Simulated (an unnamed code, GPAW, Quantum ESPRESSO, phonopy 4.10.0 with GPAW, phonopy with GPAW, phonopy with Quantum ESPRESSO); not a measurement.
# BeAgH3 (Pm-3m): frozen phonons in the unit cell, part 3 of 3

Wanted: relaxed cell and Γ modes of BeAgH3 (Pm-3m), from more than one program.

Quantum ESPRESSO 7.5; DFT LDA, scalar-relativistic, plane waves, JTH PAW pseudopotentials (first level; the others are named where they enter).

So far, highest optical zone-centre mode (no LO-TO term) (cm⁻¹): step 5 (from forces to phonons, Quantum ESPRESSO LDA (own cell)) 1068; step 8 (force constants by phonopy, GPAW LDA (own cell)) 1058.

The structure was built from a prototype and need not be the compound's stable phase.

## 11. From forces to phonons, GPAW LDA szp(dzp)

Level of this step: DFT LDA, scalar-relativistic, numerical atomic orbitals (szp(dzp)), GPAW PAW setups (phonopy 4.10.0 with GPAW).

Contents of phonons.py:

```python
import numpy as np
import phonopy

ph = phonopy.load('phonopy_disp.yaml', produce_fc=False, is_nac=False)
f = np.load('forces.npy')
ph.forces = f - f.mean(axis=1, keepdims=True)
ph.produce_force_constants()
ph.symmetrize_force_constants()
ph.run_qpoints([[0, 0, 0]])
print('THz', np.round(ph.qpoints.frequencies[0], 3))
ph.set_irreps([0, 0, 0], degeneracy_tolerance=0.05)
ph.show_irreps()
```

The run is started by

```bash
$ python phonons.py
```

What it wrote:

```text
THz [-9.96  -9.96  -9.96  -0.    -0.     0.     7.878  7.878  7.878 21.722
 21.722 21.722 34.903 34.903 34.903]

-------------------------------
  Irreducible representations
-------------------------------
q-point: [0. 0. 0.]
Point group: m-3m
Point group at q-point: m-3m

Original rotation matrices:

     1         2         3         4         5         6
 --------  --------  --------  --------  --------  --------
  1  0  0  -1  0  0   0 -1  0   0  1  0  -1  0  0   1  0  0
  0  1  0   0 -1  0   1  0  0  -1  0  0   0 -1  0   0  1  0
  0  0  1   0  0 -1   0  0  1   0  0 -1   0  0  1   0  0 -1

     7         8         9        10        11        12
 --------  --------  --------  --------  --------  --------
[...]
13        14        15        16        17        18
 --------  --------  --------  --------  --------  --------
[...]
37        38        39        40        41        42
[...]
43        44        45        46        47        48
[...]
Transformation matrix:

 1.000  0.000  0.000
 0.000  1.000  0.000
[...]
C2        sgd       C3        S6        C4        S4
[...]
C3        S6        C2        sgd       C3        S6
[...]
C4        S4        C3        S6        C4        S4
[...]
C3        S6        C2        sgd       C3        S6
 --------  --------  --------  --------  --------  --------
[...]
C2        sgd       C3        S6        C4        S4
 --------  --------  --------  --------  --------  --------
[...]
0  0 -1   0  0  1   0  0 -1   0  0  1   0  0 -1   0  0  1
  0 -1  0   0  1  0  -1  0  0   1  0  0   0  1  0   0 -1  0

Character table:

  1 (  -9.960): T1u
    ( 3,   0.0) ( 3, 180.0) ( 1,   0.0) ( 1, 180.0) ( 1, 180.0) ( 1,   0.0)
    ( 1,   0.0) ( 1, 180.0) ( 1, 180.0) ( 1,   0.0) ( 1, 180.0) ( 1,   0.0)
    ( 1, 180.0) ( 1,   0.0) ( 1, 180.0) ( 1,   0.0) ( 0,   0.0) ( 0,   0.0)
[...]
4 (  -0.000): T1u
[...]
7 (   7.878): T1u
[...]
10 (  21.722): T2u
[...]
13 (  34.903): T1u
[...]
( 0,   0.0) ( 0,   0.0) ( 1, 180.0) ( 1,   0.0) ( 0,   0.0) ( 0,   0.0)
    ( 1, 180.0) ( 1,   0.0) ( 0,   0.0) ( 0,   0.0) ( 1,   0.0) ( 1, 180.0)
```

Numbers from this step:

```
highest optical zone-centre mode (no LO-TO term) : 1164 cm⁻¹
lowest optical zone-centre mode                  : -332.2 cm⁻¹
```

No LO-TO term; unit eigenvectors of the mass-weighted matrix. Modes at Γ, with each element's share of the kinetic energy (negative means imaginary):

```
mode  frequency (cm⁻¹)  symmetry  Ag %  Be %  H %
   1            -332.2       T1u     7    15   79
   2            -332.2       T1u     7    15   79
   3            -332.2       T1u     7    15   79
   4               0.0       T1u    90     8    3
   5               0.0       T1u    90     8    3
   6               0.0       T1u    90     8    3
   7             262.8       T1u     3    78   19
   8             262.8       T1u     3    78   19
   9             262.8       T1u     3    78   19
  10             724.5       T2u     0     0  100
  11             724.5       T2u     0     0  100
  12             724.5       T2u     0     0  100
  13            1164.2       T1u     0     0  100
  14            1164.2       T1u     0     0  100
  15            1164.2       T1u     0     0  100
```

Displacements in mode 3 (-332.2 cm⁻¹), the largest set to 1:
```
Ag1  0.00 -0.04  0.03
Be2 -0.02  0.20 -0.17
H3  -0.07  0.67 -0.86
H4  -0.07  1.00 -0.58
H5  -0.11  0.67 -0.58
```

Displacements in mode 10 (724.5 cm⁻¹), the largest set to 1:
```
Ag1  0.00  0.00  0.00
Be2  0.00  0.00  0.00
H3  -0.08 -0.57  0.00
H4   0.08  0.00  1.00
H5   0.00  0.57 -1.00
```

The highest optical mode goes from 1068 cm⁻¹ in the first level to 1164 cm⁻¹ in the same cell.

## 12. The two compared: Quantum ESPRESSO LDA JTH PAW 50 (own cell) and GPAW LDA szp(dzp)

Worked out from the results:

```
root-mean-square difference : 108.9 cm⁻¹
largest difference          : 157.2 cm⁻¹
```

Optical modes, paired by symmetry label. Frequencies side by side, by row:

```
q (reciprocal lattice)  mode  Quantum ESPRESSO LDA JTH PAW 50 (own cell) (cm⁻¹)  GPAW LDA szp(dzp) (cm⁻¹)
                 0 0 0     1                                             -436.2                    -332.2
                 0 0 0     2                                             -436.2                    -332.2
                 0 0 0     3                                             -436.2                    -332.2
                 0 0 0     7                                              105.6                     262.8
                 0 0 0     8                                              105.6                     262.8
                 0 0 0     9                                              105.6                     262.8
                 0 0 0    10                                              672.4                     724.5
                 0 0 0    11                                              672.4                     724.5
                 0 0 0    12                                              672.4                     724.5
                 0 0 0    13                                               1068                      1164
                 0 0 0    14                                               1068                      1164
                 0 0 0    15                                               1068                      1164
```

The largest difference on the solved modes is 157.2 cm⁻¹, 15 % of the first level's highest frequency, on a mode that goes from 106 to 263 cm⁻¹.

## 13. The ladder

Results are set side by side.

Optical modes at the zone centre, no LO-TO term. Levels:

```
                                     level  volume (Å³/atom)  highest (cm⁻¹)  median (cm⁻¹)  lowest optical (cm⁻¹)  imaginary modes
Quantum ESPRESSO LDA JTH PAW 50 (own cell)             7.265            1068            389                 -436.2                3
                   GPAW LDA 650 (own cell)             7.308            1058          369.5                 -458.3                3
                         GPAW LDA szp(dzp)             7.265            1164          493.7                 -332.2                3
```

The highest mode spans 1057.7 to 1164.2 cm⁻¹ over the rows.

## 14. Summary of results

* space group after relaxation: Pm-3m
* highest and lowest optical mode, Quantum ESPRESSO LDA JTH PAW 50 (own cell): 1068 and -436 cm⁻¹
* highest and lowest optical mode, GPAW LDA 650 (own cell): 1058 and -458 cm⁻¹
* highest and lowest optical mode, GPAW LDA szp(dzp): 1164 and -332 cm⁻¹
* highest optical zone-centre mode (no LO-TO term) (first level): 1068 cm⁻¹

**Reading.** With Quantum ESPRESSO LDA the optical modes of BeAgH3 at the zone centre run from 436i to 1068 cm⁻¹, so the structure is a saddle point at this level. In the first level's cell, GPAW LDA szp(dzp) misses Quantum ESPRESSO LDA JTH PAW 50 by 10 % of its highest frequency (root mean square). Each in its own relaxed cell, GPAW LDA 650 misses Quantum ESPRESSO LDA JTH PAW 50 by 1.8 % of its highest frequency (root mean square). GPAW LDA 650 (own cell) and GPAW LDA szp(dzp) stand 12 % apart by the same measure. Imaginary modes count as negative numbers here; near zero a small change of the force constants moves a frequency far, so these shares overstate differences in soft modes and another measure could rank the levels otherwise. Every level has imaginary modes at the zone centre, so this structure is a saddle point. These are harmonic frequencies at zero temperature: anharmonic shifts and linewidths and thermal expansion are left out. In a metal the frequencies hang on the k mesh and the smearing, most of all near Kohn anomalies. The unnamed code's run uses PAW files made for PBE under another functional. The structure is a hypothetical one, built on a prototype. The electrons are smeared by 0.1 eV in the forces, which acts like an electron temperature; in a metal or semimetal, modes can move by several per cent with it and with the k mesh.

Measured cost of this study's runs, whether or not they are used above (LDA, BeAgH3, 5 atoms), on shared hosts:

| program | run | k-mesh | cutoff | basis | supercell | hardware | wall time |
| --- | --- | --- | --- | --- | --- | --- | --- |
| unnamed code | SCF | 6×6×6 | 420 eV | – | – | 4 threads of Intel Xeon 6975P-C (Granite Rapids) | 1.2 s |

[Host names and launcher messages were left out of these logs when they were recorded.]

[Logs are printed without paths, hosts, clocks, repeated set-up lines and the standing remarks that a program may print on its own settings, such as how far it seeks lower states.]

[Hosts, paths, dates, database ids (printed as entryN), source tags and the programs' standing remarks are cut or masked in the printed files.]
